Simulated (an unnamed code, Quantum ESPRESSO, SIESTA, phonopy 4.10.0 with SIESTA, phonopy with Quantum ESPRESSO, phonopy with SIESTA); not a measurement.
# SrLi3 (Pm-3m): what a setting does to phonons from forces, part 2 of 3

Which setting is enough for the force constants of SrLi3 (Pm-3m)?

Quantum ESPRESSO 7.5; DFT LDA, scalar-relativistic, plane waves, JTH PAW pseudopotentials (first level; the others are named where they enter).

So far, highest optical zone-centre mode (no LO-TO term) (cm⁻¹): step 5 (force constants by phonopy, Quantum ESPRESSO LDA (own cell)) 261.

The structure was built from a prototype and need not be the compound's stable phase.

## 7. Force constants by phonopy, smearing 0.1 eV

Level of this step: DFT LDA, numerical atomic orbitals (DZP), PseudoDojo norm-conserving pseudopotentials converted to PSML (phonopy 4.10.0 with SIESTA).

File phonons.py:

```python
import numpy as np
import phonopy

ph = phonopy.load('phonopy_disp.yaml', produce_fc=False, is_nac=False)
f = np.load('forces.npy')
ph.forces = f - f.mean(axis=1, keepdims=True)
ph.produce_force_constants()
ph.symmetrize_force_constants()
ph.run_qpoints([[0, 0, 0]])
print('THz', np.round(ph.qpoints.frequencies[0], 3))
ph.set_irreps([0, 0, 0], degeneracy_tolerance=0.05)
ph.show_irreps()
```

Started as:

```console
> python phonons.py
```

Output:

```text
THz [-0.    -0.     0.     1.368  1.368  1.368  8.117  8.117  8.117  8.456
  8.456  8.456]

-------------------------------
  Irreducible representations
-------------------------------
q-point: [0. 0. 0.]
Point group: m-3m
Point group at q-point: m-3m

Original rotation matrices:

     1         2         3         4         5         6
 --------  --------  --------  --------  --------  --------
  1  0  0  -1  0  0   0 -1  0   0  1  0  -1  0  0   1  0  0
  0  1  0   0 -1  0   1  0  0  -1  0  0   0 -1  0   0  1  0
  0  0  1   0  0 -1   0  0  1   0  0 -1   0  0  1   0  0 -1

     7         8         9        10        11        12
 --------  --------  --------  --------  --------  --------
[...]
13        14        15        16        17        18
 --------  --------  --------  --------  --------  --------
[...]
37        38        39        40        41        42
[...]
43        44        45        46        47        48
[...]
Transformation matrix:

 1.000  0.000  0.000
 0.000  1.000  0.000
 0.000  0.000  1.000
[...]
C4^2       sgh       C2        sgd       C3        S6
[...]
C2        sgd       C3        S6        C4        S4
[...]
C3        S6        C2        sgd       C3        S6
[...]
C4        S4        C3        S6        C4        S4
[...]
C3        S6        C2        sgd       C3        S6
 --------  --------  --------  --------  --------  --------
[...]
C2        sgd       C3        S6        C4        S4
 --------  --------  --------  --------  --------  --------
[...]
0  0 -1   0  0  1   0  0 -1   0  0  1   0  0 -1   0  0  1
  0 -1  0   0  1  0  -1  0  0   1  0  0   0  1  0   0 -1  0

Character table:

  1 (  -0.000): T1u
    ( 3,   0.0) ( 3, 180.0) ( 1,   0.0) ( 1, 180.0) ( 1, 180.0) ( 1,   0.0)
    ( 1,   0.0) ( 1, 180.0) ( 1, 180.0) ( 1,   0.0) ( 1, 180.0) ( 1,   0.0)
    ( 1, 180.0) ( 1,   0.0) ( 1, 180.0) ( 1,   0.0) ( 0,   0.0) ( 0,   0.0)
[...]
4 (   1.368): T1u
[...]
7 (   8.117): T1u
[...]
10 (   8.456): T2u
[...]
( 0,   0.0) ( 0,   0.0) ( 1,   0.0) ( 1, 180.0) ( 0,   0.0) ( 0,   0.0)
    ( 1,   0.0) ( 1, 180.0) ( 0,   0.0) ( 0,   0.0) ( 1, 180.0) ( 1,   0.0)
```

The highest optical mode goes from 261 cm⁻¹ in the first run to 282 cm⁻¹ in the same cell.

## 8. Side by side: Quantum ESPRESSO LDA JTH PAW 50 (own cell) and SIESTA LDA DZP, width 0.1 eV

Both runs label their modes, so like is set beside like.

Worked out from the results:

* root-mean-square difference: 20.77 cm⁻¹
* largest difference: 27.76 cm⁻¹

Optical modes, paired by symmetry label. Frequencies side by side, by row:

| q (reciprocal lattice) | mode | Quantum ESPRESSO LDA JTH PAW 50 (own cell) (cm⁻¹) | SIESTA LDA DZP, width 0.1 eV (cm⁻¹) |
| --- | --- | --- | --- |
| 0 0 0 | 4 | 36.58 | 45.62 |
| 0 0 0 | 5 | 36.58 | 45.62 |
| 0 0 0 | 6 | 36.58 | 45.62 |
| 0 0 0 | 7 | 243 | 270.7 |
| 0 0 0 | 8 | 243 | 270.7 |
| 0 0 0 | 9 | 243 | 270.7 |
| 0 0 0 | 10 | 261 | 282.1 |
| 0 0 0 | 11 | 261 | 282.1 |
| 0 0 0 | 12 | 261 | 282.1 |

The largest difference on the solved modes is 27.8 cm⁻¹, 11 % of the first level's highest frequency, on a mode that goes from 243 to 271 cm⁻¹.

## 9. Forces on displaced atoms, smearing 0.02 eV

File forces.py:

```python
import os
import numpy as np
from ase.io import read, write
from ase.units import Rydberg
from ase.calculators.siesta import Siesta
from ase.calculators.siesta.parameters import Species
from glob import glob

def calculator(label):
    return Siesta(label='siesta', directory=label, command='mpirun -n 4 siesta < PREFIX.fdf > PREFIX.out', xc='PW92', basis_set='DZP',
                  energy_shift=0.01 * Rydberg, mesh_cutoff=800 * Rydberg, spin='non-polarized', pseudo_path=os.path.abspath('pseudo'), symlink_pseudos=True,
                  species=[Species(symbol=e, basis_set='DZP', pseudopotential=e + '.psml') for e in ['Sr', 'Li']],
                  fdf_arguments={'kgrid.MonkhorstPack': ['10 0 0 0.0', '0 10 0 0.0', '0 0 10 0.0'], 'SCF.DM.Tolerance': 1e-6, 'MaxSCFIterations': 200, 'SCF.MustConverge': True,
                                 'ElectronicTemperature': '0.02 eV', 'SCF.Mixer.Weight': 0.2, 'SCF.Mixer.History': 8, 'Diag.ParallelOverK': True, 'PAO.Polarization.NonPerturbative': True,
                                 'Grid.CellSampling': ['0.5 0.5 0.0', '0.5 0.0 0.5', '0.0 0.5 0.5']})

forces = []
for name in sorted(glob('POSCAR-*')):
    atoms = read(name, format='vasp')
    atoms.calc = calculator(name.replace('POSCAR', 'disp'))
    forces.append(atoms.get_forces())
    print(name, 'energy', round(atoms.get_potential_energy(), 6), 'eV  largest force', round(float(abs(forces[-1]).max()), 5), 'eV/A', flush=True)
np.save('forces.npy', np.array(forces))
```

File POSCAR:

```
Sr Li
 1.0000000000000000
     4.8832733999999993    0.0000000000000000    0.0000000000000000
     0.0000000000000000    4.8832733999999993    0.0000000000000000
     0.0000000000000000    0.0000000000000000    4.8832733999999993
 Sr  Li 
   1   3
Direct
  0.0000000000000000  0.0000000000000000  0.0000000000000000
  0.0000000000000000  0.4999999999999999  0.4999999999999999
  0.4999999999999999  0.0000000000000000  0.4999999999999999
  0.4999999999999999  0.4999999999999999  0.0000000000000000
```

File displace.py:

```python
import phonopy
from phonopy.interface.calculator import read_crystal_structure, write_supercells_with_displacements

cell, info = read_crystal_structure('POSCAR', interface_mode='vasp')
ph = phonopy.Phonopy(cell, supercell_matrix=[1, 1, 1], primitive_matrix='P')
ph.generate_displacements(distance=0.02)
write_supercells_with_displacements('vasp', ph.supercell, ph.supercells_with_displacements)
ph.save('phonopy_disp.yaml')
print(len(ph.supercells_with_displacements), 'displaced supercells of', len(ph.supercell), 'atoms')
```

Started as:

```console
> python displace.py
> python forces.py
```

Output:

```text
POSCAR-001 energy -1510.966878 eV  largest force 0.05264 eV/A
POSCAR-002 energy -1510.967212 eV  largest force 0.026 eV/A
```

The largest force components lie between 0.026 and 0.053 eV/Å.

## 10. From forces to phonons, smearing 0.02 eV

phonons.py is that of step 7.

Started as:

```console
> python phonons.py
```

Output:

```text
THz [-0.    -0.     0.     1.376  1.376  1.376  8.146  8.146  8.146  8.472
  8.472  8.472]

-------------------------------
  Irreducible representations
-------------------------------
q-point: [0. 0. 0.]
Point group: m-3m
Point group at q-point: m-3m

Original rotation matrices:

     1         2         3         4         5         6
 --------  --------  --------  --------  --------  --------
  1  0  0  -1  0  0   0 -1  0   0  1  0  -1  0  0   1  0  0
  0  1  0   0 -1  0   1  0  0  -1  0  0   0 -1  0   0  1  0
  0  0  1   0  0 -1   0  0  1   0  0 -1   0  0  1   0  0 -1

     7         8         9        10        11        12
 --------  --------  --------  --------  --------  --------
[...]
13        14        15        16        17        18
 --------  --------  --------  --------  --------  --------
[...]
37        38        39        40        41        42
[...]
43        44        45        46        47        48
[...]
Transformation matrix:

 1.000  0.000  0.000
 0.000  1.000  0.000
 0.000  0.000  1.000
[...]
C4^2       sgh       C2        sgd       C3        S6
[...]
C2        sgd       C3        S6        C4        S4
[...]
C3        S6        C2        sgd       C3        S6
[...]
C4        S4        C3        S6        C4        S4
[...]
C3        S6        C2        sgd       C3        S6
 --------  --------  --------  --------  --------  --------
[...]
C2        sgd       C3        S6        C4        S4
 --------  --------  --------  --------  --------  --------
[...]
0  0 -1   0  0  1   0  0 -1   0  0  1   0  0 -1   0  0  1
  0 -1  0   0  1  0  -1  0  0   1  0  0   0  1  0   0 -1  0

Character table:

  1 (  -0.000): T1u
    ( 3,   0.0) ( 3, 180.0) ( 1,   0.0) ( 1, 180.0) ( 1, 180.0) ( 1,   0.0)
    ( 1,   0.0) ( 1, 180.0) ( 1, 180.0) ( 1,   0.0) ( 1, 180.0) ( 1,   0.0)
    ( 1, 180.0) ( 1,   0.0) ( 1, 180.0) ( 1,   0.0) ( 0,   0.0) ( 0,   0.0)
[...]
4 (   1.376): T1u
[...]
7 (   8.146): T1u
[...]
10 (   8.472): T2u
[...]
( 0,   0.0) ( 0,   0.0) ( 1,   0.0) ( 1, 180.0) ( 0,   0.0) ( 0,   0.0)
    ( 1,   0.0) ( 1, 180.0) ( 0,   0.0) ( 0,   0.0) ( 1, 180.0) ( 1,   0.0)
```

The highest optical mode goes from 261 cm⁻¹ in the first run to 283 cm⁻¹ in the same cell.

## 11. Side by side: Quantum ESPRESSO LDA JTH PAW 50 (own cell) and SIESTA LDA DZP, width 0.02 eV

Worked out from the results:

| Property | Result |
| --- | --- |
| root-mean-square difference | 21.43 cm⁻¹ |
| largest difference | 28.74 cm⁻¹ |

Optical modes, paired by symmetry label. Frequencies side by side, by row:

| q (reciprocal lattice) | mode | Quantum ESPRESSO LDA JTH PAW 50 (own cell) (cm⁻¹) | SIESTA LDA DZP, width 0.02 eV (cm⁻¹) |
| --- | --- | --- | --- |
| 0 0 0 | 4 | 36.58 | 45.91 |
| 0 0 0 | 5 | 36.58 | 45.91 |
| 0 0 0 | 6 | 36.58 | 45.91 |
| 0 0 0 | 7 | 243 | 271.7 |
| 0 0 0 | 8 | 243 | 271.7 |
| 0 0 0 | 9 | 243 | 271.7 |
| 0 0 0 | 10 | 261 | 282.6 |
| 0 0 0 | 11 | 261 | 282.6 |
| 0 0 0 | 12 | 261 | 282.6 |

The largest difference on the solved modes is 28.7 cm⁻¹, 11 % of the first level's highest frequency, on a mode that goes from 243 to 272 cm⁻¹.

## 12. Forces on displaced atoms, smearing 0.05 eV

Changes to forces.py since step 9:

```diff
@@ -13,3 +13,3 @@
                   fdf_arguments={'kgrid.MonkhorstPack': ['10 0 0 0.0', '0 10 0 0.0', '0 0 10 0.0'], 'SCF.DM.Tolerance': 1e-6, 'MaxSCFIterations': 200, 'SCF.MustConverge': True,
-                                 'ElectronicTemperature': '0.02 eV', 'SCF.Mixer.Weight': 0.2, 'SCF.Mixer.History': 8, 'Diag.ParallelOverK': True, 'PAO.Polarization.NonPerturbative': True,
+                                 'ElectronicTemperature': '0.05 eV', 'SCF.Mixer.Weight': 0.2, 'SCF.Mixer.History': 8, 'Diag.ParallelOverK': True, 'PAO.Polarization.NonPerturbative': True,
                                  'Grid.CellSampling': ['0.5 0.5 0.0', '0.5 0.0 0.5', '0.0 0.5 0.5']})
```

POSCAR is that of step 9.

displace.py is that of step 9.

Started as:

```console
> python displace.py
> python forces.py
```

Output:

```text
POSCAR-001 energy -1510.9573 eV  largest force 0.05268 eV/A
POSCAR-002 energy -1510.957633 eV  largest force 0.02595 eV/A
```

The largest force components lie between 0.026 and 0.053 eV/Å.

## 13. From forces to phonons, smearing 0.05 eV

phonons.py is that of step 10.

Started as:

```console
> python phonons.py
```

Output:

```text
THz [-0.    -0.     0.     1.362  1.362  1.362  8.134  8.134  8.134  8.467
  8.467  8.467]

-------------------------------
  Irreducible representations
-------------------------------
q-point: [0. 0. 0.]
Point group: m-3m
Point group at q-point: m-3m

Original rotation matrices:

     1         2         3         4         5         6
 --------  --------  --------  --------  --------  --------
  1  0  0  -1  0  0   0 -1  0   0  1  0  -1  0  0   1  0  0
  0  1  0   0 -1  0   1  0  0  -1  0  0   0 -1  0   0  1  0
  0  0  1   0  0 -1   0  0  1   0  0 -1   0  0  1   0  0 -1

     7         8         9        10        11        12
 --------  --------  --------  --------  --------  --------
[...]
13        14        15        16        17        18
 --------  --------  --------  --------  --------  --------
[...]
37        38        39        40        41        42
[...]
43        44        45        46        47        48
[...]
Transformation matrix:

 1.000  0.000  0.000
 0.000  1.000  0.000
 0.000  0.000  1.000
[...]
C4^2       sgh       C2        sgd       C3        S6
[...]
C2        sgd       C3        S6        C4        S4
[...]
C3        S6        C2        sgd       C3        S6
[...]
C4        S4        C3        S6        C4        S4
[...]
C3        S6        C2        sgd       C3        S6
 --------  --------  --------  --------  --------  --------
[...]
C2        sgd       C3        S6        C4        S4
 --------  --------  --------  --------  --------  --------
[...]
0  0 -1   0  0  1   0  0 -1   0  0  1   0  0 -1   0  0  1
  0 -1  0   0  1  0  -1  0  0   1  0  0   0  1  0   0 -1  0

Character table:

  1 (   0.000): T1u
    ( 3,   0.0) ( 3, 180.0) ( 1,   0.0) ( 1, 180.0) ( 1, 180.0) ( 1,   0.0)
    ( 1,   0.0) ( 1, 180.0) ( 1, 180.0) ( 1,   0.0) ( 1, 180.0) ( 1,   0.0)
    ( 1, 180.0) ( 1,   0.0) ( 1, 180.0) ( 1,   0.0) ( 0,   0.0) ( 0,   0.0)
[...]
4 (   1.362): T1u
[...]
7 (   8.134): T1u
[...]
10 (   8.467): T2u
[...]
( 0,   0.0) ( 0,   0.0) ( 1,   0.0) ( 1, 180.0) ( 0,   0.0) ( 0,   0.0)
    ( 1,   0.0) ( 1, 180.0) ( 0,   0.0) ( 0,   0.0) ( 1, 180.0) ( 1,   0.0)
```

The highest optical mode goes from 261 cm⁻¹ in the first run to 282 cm⁻¹ in the same cell.

## 14. Side by side: Quantum ESPRESSO LDA JTH PAW 50 (own cell) and SIESTA LDA DZP, width 0.05 eV

Worked out from the results:

```
root-mean-square difference : 21.13 cm⁻¹
largest difference          : 28.33 cm⁻¹
```

Optical modes, paired by symmetry label. Frequencies side by side, by row:

| q (reciprocal lattice) | mode | Quantum ESPRESSO LDA JTH PAW 50 (own cell) (cm⁻¹) | SIESTA LDA DZP, width 0.05 eV (cm⁻¹) |
| --- | --- | --- | --- |
| 0 0 0 | 4 | 36.58 | 45.42 |
| 0 0 0 | 5 | 36.58 | 45.42 |
| 0 0 0 | 6 | 36.58 | 45.42 |
| 0 0 0 | 7 | 243 | 271.3 |
| 0 0 0 | 8 | 243 | 271.3 |
| 0 0 0 | 9 | 243 | 271.3 |
| 0 0 0 | 10 | 261 | 282.4 |
| 0 0 0 | 11 | 261 | 282.4 |
| 0 0 0 | 12 | 261 | 282.4 |

The largest difference on the solved modes is 28.3 cm⁻¹, 11 % of the first level's highest frequency, on a mode that goes from 243 to 271 cm⁻¹.

## 15. Forces on displaced atoms, smearing 0.2 eV

Changes to forces.py since step 12:

```diff
@@ -13,3 +13,3 @@
                   fdf_arguments={'kgrid.MonkhorstPack': ['10 0 0 0.0', '0 10 0 0.0', '0 0 10 0.0'], 'SCF.DM.Tolerance': 1e-6, 'MaxSCFIterations': 200, 'SCF.MustConverge': True,
-                                 'ElectronicTemperature': '0.05 eV', 'SCF.Mixer.Weight': 0.2, 'SCF.Mixer.History': 8, 'Diag.ParallelOverK': True, 'PAO.Polarization.NonPerturbative': True,
+                                 'ElectronicTemperature': '0.2 eV', 'SCF.Mixer.Weight': 0.2, 'SCF.Mixer.History': 8, 'Diag.ParallelOverK': True, 'PAO.Polarization.NonPerturbative': True,
                                  'Grid.CellSampling': ['0.5 0.5 0.0', '0.5 0.0 0.5', '0.0 0.5 0.5']})
```

POSCAR is that of step 12.

displace.py is that of step 12.

Started as:

```console
> python displace.py
> python forces.py
```

Output:

```text
POSCAR-001 energy -1510.825866 eV  largest force 0.05287 eV/A
POSCAR-002 energy -1510.826203 eV  largest force 0.02572 eV/A
```

The largest force components lie between 0.026 and 0.053 eV/Å.

## 16. Force constants by phonopy, smearing 0.2 eV

phonons.py is that of step 13.

Started as:

```console
> python phonons.py
```

Output:

```text
THz [-0.     0.     0.     1.445  1.445  1.445  8.093  8.093  8.093  8.43
  8.43   8.43 ]

-------------------------------
  Irreducible representations
-------------------------------
q-point: [0. 0. 0.]
Point group: m-3m
Point group at q-point: m-3m

Original rotation matrices:

     1         2         3         4         5         6
 --------  --------  --------  --------  --------  --------
  1  0  0  -1  0  0   0 -1  0   0  1  0  -1  0  0   1  0  0
  0  1  0   0 -1  0   1  0  0  -1  0  0   0 -1  0   0  1  0
  0  0  1   0  0 -1   0  0  1   0  0 -1   0  0  1   0  0 -1

     7         8         9        10        11        12
 --------  --------  --------  --------  --------  --------
[...]
13        14        15        16        17        18
 --------  --------  --------  --------  --------  --------
[...]
37        38        39        40        41        42
[...]
43        44        45        46        47        48
[...]
Transformation matrix:

 1.000  0.000  0.000
 0.000  1.000  0.000
 0.000  0.000  1.000

[...]
C4^2       sgh       C2        sgd       C3        S6
[...]
C2        sgd       C3        S6        C4        S4
[...]
C3        S6        C2        sgd       C3        S6
[...]
C4        S4        C3        S6        C4        S4
[...]
C3        S6        C2        sgd       C3        S6
 --------  --------  --------  --------  --------  --------
[...]
C2        sgd       C3        S6        C4        S4
 --------  --------  --------  --------  --------  --------
[...]
0  0 -1   0  0  1   0  0 -1   0  0  1   0  0 -1   0  0  1
  0 -1  0   0  1  0  -1  0  0   1  0  0   0  1  0   0 -1  0

Character table:

  1 (  -0.000): T1u
    ( 3,   0.0) ( 3, 180.0) ( 1,   0.0) ( 1, 180.0) ( 1, 180.0) ( 1,   0.0)
    ( 1,   0.0) ( 1, 180.0) ( 1, 180.0) ( 1,   0.0) ( 1, 180.0) ( 1,   0.0)
    ( 1, 180.0) ( 1,   0.0) ( 1, 180.0) ( 1,   0.0) ( 0,   0.0) ( 0,   0.0)
[...]
4 (   1.445): T1u
[...]
7 (   8.093): T1u
[...]
10 (   8.430): T2u
[...]
( 0,   0.0) ( 0,   0.0) ( 1,   0.0) ( 1, 180.0) ( 0,   0.0) ( 0,   0.0)
    ( 1,   0.0) ( 1, 180.0) ( 0,   0.0) ( 0,   0.0) ( 1, 180.0) ( 1,   0.0)
```

The highest optical mode goes from 261 cm⁻¹ in the first run to 281 cm⁻¹ in the same cell.

## 17. Side by side: Quantum ESPRESSO LDA JTH PAW 50 (own cell) and SIESTA LDA DZP, width 0.2 eV

Worked out from the results:

```yaml
root_mean_square_difference: 20.58 cm⁻¹
largest_difference: 26.98 cm⁻¹
```

Optical modes, paired by symmetry label. Frequencies side by side, by row:

| q (reciprocal lattice) | mode | Quantum ESPRESSO LDA JTH PAW 50 (own cell) (cm⁻¹) | SIESTA LDA DZP, width 0.2 eV (cm⁻¹) |
| --- | --- | --- | --- |
| 0 0 0 | 4 | 36.58 | 48.21 |
| 0 0 0 | 5 | 36.58 | 48.21 |
| 0 0 0 | 6 | 36.58 | 48.21 |
| 0 0 0 | 7 | 243 | 270 |
| 0 0 0 | 8 | 243 | 270 |
| 0 0 0 | 9 | 243 | 270 |
| 0 0 0 | 10 | 261 | 281.2 |
| 0 0 0 | 11 | 261 | 281.2 |
| 0 0 0 | 12 | 261 | 281.2 |

The largest difference on the solved modes is 27.0 cm⁻¹, 10 % of the first level's highest frequency, on a mode that goes from 243 to 270 cm⁻¹.

(Part 2 of 3 ends here.)

[Host names and launcher messages were left out of these logs when they were recorded.]

[Logs are printed without paths, hosts, clocks, repeated set-up lines and the standing remarks that a program may print on its own settings, such as how far it seeks lower states.]

[Hosts, paths, dates, database ids (printed as entryN), source tags and the programs' standing remarks are cut or masked in the printed files.]
